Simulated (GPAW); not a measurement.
# Settings that the conductance of a C chain with one bond drawn out by 1.4 Å needs, part 2 of 4

Wanted: a convergence study of zero-bias transport through a C chain with one bond drawn out by 1.4 Å, with run times.

GPAW 26.7.0; GPAW LCAO, PAW setups; Landauer transmission from Green's functions with principal layers (ASE), zero bias.

So far, transmission at the Fermi level (one spin): step 2 (the reference run) 0.0428; step 3 (8 atoms, SCF mesh 1×1×7) 0.0385; step 4 (varying the lead periods between scatterer and principal layer …) 0.0407; step 5 (16 atoms, SCF mesh 1×1×4) 0.0459.

## (6) Lead periods between scatterer and principal layer, 20 atoms: buffer = 6

System of this step: C chain with one bond drawn out by 1.4 Å. The cell holds 20 atoms: 20 C. Cell: a = 9.000 Å, b = 9.000 Å, c = 27.000 Å, α = 90.0°, β = 90.0°, γ = 90.0°. Regions: left lead, 10 atoms (10 C); right lead, 10 atoms (10 C). Vacuum lies along a and b. The structure is stacked along c, and the current runs across the ab planes.

run.py reads:

```python
import json
import numpy as np
from ase import Atoms
from ase.transport.calculators import TransportCalculator
from gpaw import GPAW, FermiDirac
from gpaw.lcao.tools import get_lcao_hamiltonian
from scipy.linalg import eigh

# The junction with lead layers at both ends, along the third cell vector
device = Atoms(
    ['C', 'C', 'C', 'C', 'C', 'C', 'C', 'C', 'C', 'C', 'C', 'C', 'C', 'C', 'C', 'C', 'C', 'C', 'C', 'C'],
    positions=[
        [4.50000, 4.50000, 0.64000],
        [4.50000, 4.50000, 1.92000],
        [4.50000, 4.50000, 3.20000],
        [4.50000, 4.50000, 4.48000],
        [4.50000, 4.50000, 5.76000],
        [4.50000, 4.50000, 7.04000],
        [4.50000, 4.50000, 8.32000],
        [4.50000, 4.50000, 9.60000],
        [4.50000, 4.50000, 10.88000],
        [4.50000, 4.50000, 12.16000],
        [4.50000, 4.50000, 14.84000],
        [4.50000, 4.50000, 16.12000],
        [4.50000, 4.50000, 17.40000],
        [4.50000, 4.50000, 18.68000],
        [4.50000, 4.50000, 19.96000],
        [4.50000, 4.50000, 21.24000],
        [4.50000, 4.50000, 22.52000],
        [4.50000, 4.50000, 23.80000],
        [4.50000, 4.50000, 25.08000],
        [4.50000, 4.50000, 26.36000]],
    cell=[[9.0, 0.0, 0.0], [0.0, 9.0, 0.0], [0.0, 0.0, 27.0]],
    pbc=True)

# One principal layer of the lead: the first 4 atoms of the device
lead = Atoms(
    ['C', 'C', 'C', 'C'],
    positions=[
        [4.50000, 4.50000, 0.64000],
        [4.50000, 4.50000, 1.92000],
        [4.50000, 4.50000, 3.20000],
        [4.50000, 4.50000, 4.48000]],
    cell=[[9.0, 0.0, 0.0], [0.0, 9.0, 0.0], [0.0, 0.0, 5.12]],
    pbc=True)

settings = dict(mode='lcao', basis='dzp', xc='LDA', h=0.2,
                occupations=FermiDirac(0.1), maxiter=250,
                mixer=dict(beta=0.1, nmaxold=8, weight=100.0),
                convergence=dict(density=0.0001))
energies = np.arange(-3, 3 + 1e-9, 0.075)
eta = 0.0001
n1, n2 = 1, 1
# k and -k transmit alike, so half of the mesh across the current serves
mesh = [(i, j) for i in range(n1) for j in range(n2) if (i, j) <= (-i % n1, -j % n2)]
weights = np.array([1 if (i, j) == (-i % n1, -j % n2) else 2 for i, j in mesh]) / (n1 * n2)

# [... helper functions left out ...]
fermi_lead = ground_state(lead, (1, 1, 22), 'lead.txt')
fermi_device = ground_state(device, (1, 1, 3), 'device.txt')
# [... loop over the mesh left out, but for ...]
        # Shift the lead onto the potential of the device's first layer
        shift = ((H[:, 0, 0] - H0[:, 0, 0]) / S0[0, 0]).real.mean()
# [...]
kT = 8.617333e-5 * 77
bias = [0.1, 0.2, 0.5, 1.0, 1.5, 2.0]
# [... integrals and printing left out ...]
```

Started as:

```
$ OMP_NUM_THREADS=1 OPENBLAS_NUM_THREADS=1 python run.py
```

The log of the run:

```text
basis functions: device 260, principal layer 52
Fermi level: lead -4.4526 eV, device -4.8536 eV; lead shifted by 0.0946 eV
largest coupling past the next layer 1.02e-04 eV, largest misfit of the first layer 0.027 eV
  E-E_F (eV)   T (one spin)  [channel counts left out]
    -3.000    3.8944e-03
    -2.925    4.2498e-03
    -2.850    4.6283e-03
[...]
2.925    6.8964e-02
     3.000    7.0414e-02
conductance at 77 K: 0.048254 G0 a cell; thermopower -0.504 uV/K
current from the zero-bias T(E) at 0.1 V: 0.37366 uA
current from the zero-bias T(E) at 0.2 V: 0.74658 uA
current from the zero-bias T(E) at 0.5 V: 1.8529 uA
current from the zero-bias T(E) at 1.0 V: 3.618 uA
current from the zero-bias T(E) at 1.5 V: 5.2428 uA
current from the zero-bias T(E) at 2.0 V: 6.7205 uA
```

It took 19 s on 1 thread of AMD EPYC 9R45, shared host; peak memory 0.78 GiB.

One spin. The transmission, zone mean by energy, zero at the Fermi level:

```
energy (eV)  transmission, zone mean
      -3.00                  0.00389
      -2.85                  0.00463
      -2.70                  0.00546
      -2.55                  0.00639
      -2.33                  0.00796
      -2.17                  0.00914
      -2.02                   0.0104
      -1.88                   0.0118
      -1.73                   0.0134
      -1.57                   0.0152
      -1.35                   0.0184
      -1.20                   0.0209
      -1.05                   0.0239
      -0.90                   0.0272
      -0.75                   0.0310
      -0.60                   0.0350
      -0.38                   0.0409
      -0.23                   0.0444
      -0.07                   0.0472
       0.00                   0.0483
       0.07                   0.0491
       0.23                   0.0501
       0.38                   0.0504
       0.60                   0.0497
       0.75                   0.0490
       0.90                   0.0483
       1.05                   0.0477
       1.20                   0.0475
       1.35                   0.0476
       1.57                   0.0485
       1.73                   0.0496
       1.88                   0.0512
       2.02                   0.0530
       2.17                   0.0553
       2.33                   0.0577
       2.55                   0.0618
       2.70                   0.0646
       2.85                   0.0675
       3.00                   0.0704
```

The conductance, 0.0483 G₀, lies 13 % above that of the base run. Couplings past the next layer reach 1.0e-4 eV, small enough to drop; the matrix elements of the cell's first layer differ from the bulk lead's by up to 0.027 eV. That layer keeps its own values in the calculation, and only beyond it is the lead taken as perfect.

## (7) Convergence in the lead periods between scatterer and principal layer

The runs and the base run on one axis.

This step: convergence of the conductance (GPAW 26.7.0).

The conductance by lead periods between scatterer and principal layer:

```
lead periods between scatterer and principal layer  conductance (G₀)
                                              0.00            0.0385
                                              1.00            0.0407
                                              2.00            0.0428
                                              4.00            0.0459
                                              6.00            0.0483
```

## (8) Broadening: eta = 1e-06

The broadening keeps the Green's functions finite; too large a value absorbs electrons where channels are open and leaks them where none are.

This step: GPAW LCAO, PAW setups; Landauer transmission from Green's functions with principal layers (ASE), zero bias (GPAW 26.7.0).

System of this step: C chain with one bond drawn out by 1.4 Å. The cell holds 12 atoms: 12 C. Its edges and angles: a = 9.000 Å, b = 9.000 Å, c = 16.760 Å, α = 90.0°, β = 90.0°, γ = 90.0°. Regions: left lead, 6 atoms (6 C); right lead, 6 atoms (6 C). Vacuum lies along a and b. The structure is stacked along c, and the current runs across the ab planes.

Changes to run.py since step 6:

```diff
@@ -10,3 +10,3 @@
 device = Atoms(
-    ['C', 'C', 'C', 'C', 'C', 'C', 'C', 'C', 'C', 'C', 'C', 'C', 'C', 'C', 'C', 'C', 'C', 'C', 'C', 'C'],
+    ['C', 'C', 'C', 'C', 'C', 'C', 'C', 'C', 'C', 'C', 'C', 'C'],
     positions=[
@@ -18,17 +18,9 @@
         [4.50000, 4.50000, 7.04000],
-        [4.50000, 4.50000, 8.32000],
-        [4.50000, 4.50000, 9.60000],
-        [4.50000, 4.50000, 10.88000],
-        [4.50000, 4.50000, 12.16000],
+        [4.50000, 4.50000, 9.72000],
+        [4.50000, 4.50000, 11.00000],
+        [4.50000, 4.50000, 12.28000],
+        [4.50000, 4.50000, 13.56000],
         [4.50000, 4.50000, 14.84000],
-        [4.50000, 4.50000, 16.12000],
-        [4.50000, 4.50000, 17.40000],
-        [4.50000, 4.50000, 18.68000],
-        [4.50000, 4.50000, 19.96000],
-        [4.50000, 4.50000, 21.24000],
-        [4.50000, 4.50000, 22.52000],
-        [4.50000, 4.50000, 23.80000],
-        [4.50000, 4.50000, 25.08000],
-        [4.50000, 4.50000, 26.36000]],
-    cell=[[9.0, 0.0, 0.0], [0.0, 9.0, 0.0], [0.0, 0.0, 27.0]],
+        [4.50000, 4.50000, 16.12000]],
+    cell=[[9.0, 0.0, 0.0], [0.0, 9.0, 0.0], [0.0, 0.0, 16.76]],
     pbc=True)
@@ -51,3 +43,3 @@
 energies = np.arange(-3, 3 + 1e-9, 0.075)
-eta = 0.0001
+eta = 1e-06
 n1, n2 = 1, 1
@@ -59,3 +51,3 @@
 fermi_lead = ground_state(lead, (1, 1, 22), 'lead.txt')
-fermi_device = ground_state(device, (1, 1, 3), 'device.txt')
+fermi_device = ground_state(device, (1, 1, 5), 'device.txt')
 # [... loop over the mesh left out, but for ...]
```

The log of the run:

```text
basis functions: device 156, principal layer 52
Fermi level: lead -4.4526 eV, device -5.1275 eV; lead shifted by 0.2310 eV
largest coupling past the next layer 1.02e-04 eV, largest misfit of the first layer 0.146 eV
  E-E_F (eV)   T (one spin)  [channel counts left out]
    -3.000    3.7644e-03
    -2.925    4.1040e-03
    -2.850    4.4642e-03
    -2.775    4.8465e-03
    -2.700    5.2523e-03
    -2.625    5.6832e-03
    -2.550    6.1410e-03
    -2.475    6.6277e-03
    -2.400    7.1453e-03
    -2.325    7.6959e-03
    -2.250    8.2818e-03
    -2.175    8.9054e-03
    -2.100    9.5689e-03
    -2.025    1.0275e-02
    -1.950    1.1025e-02
    -1.875    1.1823e-02
[...]
2.475    6.0477e-02
     2.550    6.1350e-02
     2.625    6.2278e-02
     2.700    6.3264e-02
     2.775    6.4306e-02
     2.850    6.5407e-02
     2.925    6.6565e-02
     3.000    6.7783e-02
conductance at 77 K: 0.042847 G0 a cell; thermopower -0.6253 uV/K
current from the zero-bias T(E) at 0.1 V: 0.33191 uA
current from the zero-bias T(E) at 0.2 V: 0.66359 uA
current from the zero-bias T(E) at 0.5 V: 1.6548 uA
current from the zero-bias T(E) at 1.0 V: 3.2809 uA
current from the zero-bias T(E) at 1.5 V: 4.8554 uA
current from the zero-bias T(E) at 2.0 V: 6.3651 uA
```

Run time: 12 s. Hardware: 1 thread; peak memory 0.54 GiB.

Numbers from this step:

```
conductance                                 : 0.04285 G₀
largest misfit of the first principal layer : 0.1464 eV
shift that aligns the lead                  : 0.2310 eV
basis functions of the junction             : 156
transmission at the Fermi level (one spin)  : 0.04285
```

One spin. Table of transmission, zone mean by energy, zero at the Fermi level:

energy (eV), transmission, zone mean and a bar:
```
    -3.00     0.0038 
    -2.85     0.0045 
    -2.70     0.0053 #
    -2.55     0.0061 #
    -2.33     0.0077 ##
    -2.17     0.0089 ##
    -2.02     0.0103 ###
    -1.88     0.0118 ####
    -1.73     0.0136 #####
    -1.57     0.0155 ######
    -1.35     0.0188 #######
    -1.20     0.0213 ########
    -1.05     0.0240 #########
    -0.90     0.0267 ###########
    -0.75     0.0296 ############
    -0.60     0.0325 #############
    -0.38     0.0367 ###############
    -0.23     0.0393 #################
    -0.07     0.0417 ##################
     0.00     0.0429 ##################
     0.07     0.0439 ###################
     0.23     0.0457 ####################
     0.38     0.0473 ####################
     0.60     0.0491 #####################
     0.75     0.0501 ######################
     0.90     0.0509 ######################
     1.05     0.0515 ######################
     1.20     0.0521 #######################
     1.35     0.0527 #######################
     1.57     0.0537 #######################
     1.73     0.0544 ########################
     1.88     0.0553 ########################
     2.02     0.0563 #########################
     2.17     0.0575 #########################
     2.33     0.0589 ##########################
     2.55     0.0613 ###########################
     2.70     0.0633 ############################
     2.85     0.0654 #############################
     3.00     0.0678 ##############################
```

Not self-consistent under bias; the bias window is split evenly. Table of current through one cell, from the zero-bias transmission by bias:

```
bias (V)  current through one cell, from the zero-bias transmission (μA)
   0.100                                                           0.332
   0.200                                                           0.664
   0.500                                                            1.65
   1.000                                                            3.28
   1.500                                                            4.86
   2.000                                                            6.37
```

The conductance equals that of the base run to 0.2 %.

## (9) Varying the broadening: eta = 0.001

Changes to run.py since step 8:

```diff
@@ -43,3 +43,3 @@
 energies = np.arange(-3, 3 + 1e-9, 0.075)
-eta = 1e-06
+eta = 0.001
 n1, n2 = 1, 1
```

The log of the run:

```text
basis functions: device 156, principal layer 52
Fermi level: lead -4.4526 eV, device -5.1275 eV; lead shifted by 0.2310 eV
largest coupling past the next layer 1.02e-04 eV, largest misfit of the first layer 0.146 eV
  E-E_F (eV)   T (one spin)  [channel counts left out]
    -3.000    3.7418e-03
    -2.925    4.0798e-03
    -2.850    4.4383e-03
    -2.775    4.8188e-03
    -2.700    5.2227e-03
    -2.625    5.6516e-03
    -2.550    6.1074e-03
    -2.475    6.5918e-03
    -2.400    7.1070e-03
    -2.325    7.6552e-03
    -2.250    8.2385e-03
    -2.175    8.8592e-03
    -2.100    9.5198e-03
    -2.025    1.0223e-02
    -1.950    1.0970e-02
    -1.875    1.1763e-02
[...]
2.475    6.0273e-02
     2.550    6.1144e-02
     2.625    6.2071e-02
     2.700    6.3053e-02
     2.775    6.4093e-02
     2.850    6.5191e-02
     2.925    6.6346e-02
     3.000    6.7560e-02
conductance at 77 K: 0.042658 G0 a cell; thermopower -0.6262 uV/K
current from the zero-bias T(E) at 0.1 V: 0.33044 uA
current from the zero-bias T(E) at 0.2 V: 0.66066 uA
current from the zero-bias T(E) at 0.5 V: 1.6475 uA
current from the zero-bias T(E) at 1.0 V: 3.2665 uA
current from the zero-bias T(E) at 1.5 V: 4.8342 uA
current from the zero-bias T(E) at 2.0 V: 6.3375 uA
```

The job ended after 11 s (1 thread; peak memory 0.55 GiB).

Numbers from this step:

| Item | Value |
| --- | --- |
| conductance | 0.04266 G₀ |
| transmission at the Fermi level (one spin) | 0.04266 |

One spin. Transmission, zone mean against energy, zero at the Fermi level:

```
energy (eV)  transmission, zone mean
      -3.00                  0.00374
      -2.77                  0.00482
      -2.55                  0.00611
      -2.40                  0.00711
      -2.17                  0.00886
      -1.95                   0.0110
      -1.73                   0.0135
      -1.57                   0.0154
      -1.35                   0.0187
      -1.12                   0.0225
      -0.90                   0.0266
      -0.75                   0.0295
      -0.53                   0.0338
      -0.30                   0.0379
      -0.07                   0.0416
       0.00                   0.0427
       0.07                   0.0437
       0.30                   0.0463
       0.53                   0.0484
       0.75                   0.0499
       0.90                   0.0507
       1.12                   0.0516
       1.35                   0.0525
       1.57                   0.0535
       1.73                   0.0542
       1.95                   0.0556
       2.17                   0.0573
       2.40                   0.0595
       2.55                   0.0611
       2.77                   0.0641
       3.00                   0.0676
```

Not self-consistent under bias; the bias window is split evenly. Current through one cell, from the zero-bias transmission against bias:

```
bias (V)  current through one cell, from the zero-bias transmission (μA)
   0.100                                                           0.330
   0.200                                                           0.661
   0.500                                                            1.65
   1.000                                                            3.27
   1.500                                                            4.83
   2.000                                                            6.34
```

The conductance, 0.0427 G₀, lies 0.4 % below that of the base run.

## (10) Broadening: eta = 0.01

Changes to run.py since step 9:

```diff
@@ -43,3 +43,3 @@
 energies = np.arange(-3, 3 + 1e-9, 0.075)
-eta = 0.001
+eta = 0.01
 n1, n2 = 1, 1
```

The log of the run:

```text
basis functions: device 156, principal layer 52
Fermi level: lead -4.4526 eV, device -5.1275 eV; lead shifted by 0.2310 eV
largest coupling past the next layer 1.02e-04 eV, largest misfit of the first layer 0.146 eV
  E-E_F (eV)   T (one spin)  [channel counts left out]
    -3.000    3.5446e-03
    -2.925    3.8681e-03
    -2.850    4.2116e-03
[...]
2.925    6.4403e-02
     3.000    6.5586e-02
conductance at 77 K: 0.040991 G0 a cell; thermopower -0.6338 uV/K
current from the zero-bias T(E) at 0.1 V: 0.31753 uA
current from the zero-bias T(E) at 0.2 V: 0.63484 uA
current from the zero-bias T(E) at 0.5 V: 1.5832 uA
current from the zero-bias T(E) at 1.0 V: 3.1394 uA
current from the zero-bias T(E) at 1.5 V: 4.6473 uA
current from the zero-bias T(E) at 2.0 V: 6.0944 uA
```

Wall time 11 s (1 thread); peak memory 0.55 GiB.

One spin. Table of transmission, zone mean by energy, zero at the Fermi level:

energy (eV), transmission, zone mean and a bar:
```
  -3.0000     0.0035 
  -2.7750     0.0046 
  -2.4750     0.0063 #
  -2.2500     0.0079 ##
  -2.0250     0.0098 ###
  -1.7250     0.0129 #####
  -1.5000     0.0158 ######
  -1.2750     0.0191 ########
  -0.9750     0.0242 ##########
  -0.7500     0.0283 ############
  -0.5250     0.0324 ##############
  -0.2250     0.0376 ################
   0.0000     0.0410 ##################
   0.2250     0.0438 ###################
   0.5250     0.0466 #####################
   0.7500     0.0481 ######################
   0.9750     0.0492 ######################
   1.2750     0.0505 #######################
   1.5000     0.0514 #######################
   1.7250     0.0525 ########################
   2.0250     0.0544 #########################
   2.2500     0.0562 #########################
   2.4750     0.0585 ###########################
   2.7750     0.0622 ############################
   3.0000     0.0656 ##############################
```

The conductance, 0.0410 G₀, lies 4.3 % below that of the base run.

## (11) Varying the broadening: eta = 0.05

Changes to run.py since step 10:

```diff
@@ -43,3 +43,3 @@
 energies = np.arange(-3, 3 + 1e-9, 0.075)
-eta = 0.01
+eta = 0.05
 n1, n2 = 1, 1
```

The log of the run:

```text
basis functions: device 156, principal layer 52
Fermi level: lead -4.4526 eV, device -5.1275 eV; lead shifted by 0.2310 eV
largest coupling past the next layer 1.02e-04 eV, largest misfit of the first layer 0.146 eV
  E-E_F (eV)   T (one spin)  [channel counts left out]
    -3.000    2.7873e-03
    -2.925    3.0535e-03
    -2.850    3.3368e-03
[...]
2.925    5.6423e-02
     3.000    5.7478e-02
conductance at 77 K: 0.034346 G0 a cell; thermopower -0.6674 uV/K
current from the zero-bias T(E) at 0.1 V: 0.26606 uA
current from the zero-bias T(E) at 0.2 V: 0.53195 uA
current from the zero-bias T(E) at 0.5 V: 1.3268 uA
current from the zero-bias T(E) at 1.0 V: 2.6329 uA
current from the zero-bias T(E) at 1.5 V: 3.9017 uA
current from the zero-bias T(E) at 2.0 V: 5.1237 uA
```

Wall time 11 s (1 thread); peak memory 0.55 GiB.

One spin. Table of transmission, zone mean by energy, zero at the Fermi level:

```
energy (eV)  transmission, zone mean
      -3.00                  0.00279
      -2.85                  0.00334
      -2.70                  0.00396
      -2.55                  0.00466
      -2.33                  0.00590
      -2.17                  0.00687
      -2.02                  0.00796
      -1.88                  0.00920
      -1.73                   0.0106
      -1.57                   0.0121
      -1.35                   0.0148
      -1.20                   0.0168
      -1.05                   0.0189
      -0.90                   0.0211
      -0.75                   0.0234
      -0.60                   0.0258
      -0.38                   0.0292
      -0.23                   0.0314
      -0.07                   0.0334
       0.00                   0.0343
       0.07                   0.0352
       0.23                   0.0369
       0.38                   0.0383
       0.60                   0.0400
       0.75                   0.0409
       0.90                   0.0417
       1.05                   0.0424
       1.20                   0.0431
       1.35                   0.0437
       1.57                   0.0448
       1.73                   0.0455
       1.88                   0.0464
       2.02                   0.0473
       2.17                   0.0484
       2.33                   0.0497
       2.55                   0.0519
       2.70                   0.0535
       2.85                   0.0554
       3.00                   0.0575
```

The conductance, 0.0343 G₀, lies 20 % below that of the base run.

## (12) Convergence in the broadening

The runs and the base run on one axis.

This step: convergence of the conductance (GPAW 26.7.0).

Conductance against log10 of the broadening in eV:

```
log10 of the broadening in eV  conductance (G₀)
                        -6.00            0.0428
                        -4.00            0.0428
                        -3.00            0.0427
                        -2.00            0.0410
                        -1.30            0.0343
```

(Continued in part 3 of 4.)

[Logs are printed without paths, hosts, clocks, repeated set-up lines and the standing remarks that a program may print on its own settings, such as how far it seeks lower states.]

[Hosts, paths, dates, database ids (printed as entryN), source tags and the programs' standing remarks are cut or masked in the printed files.]
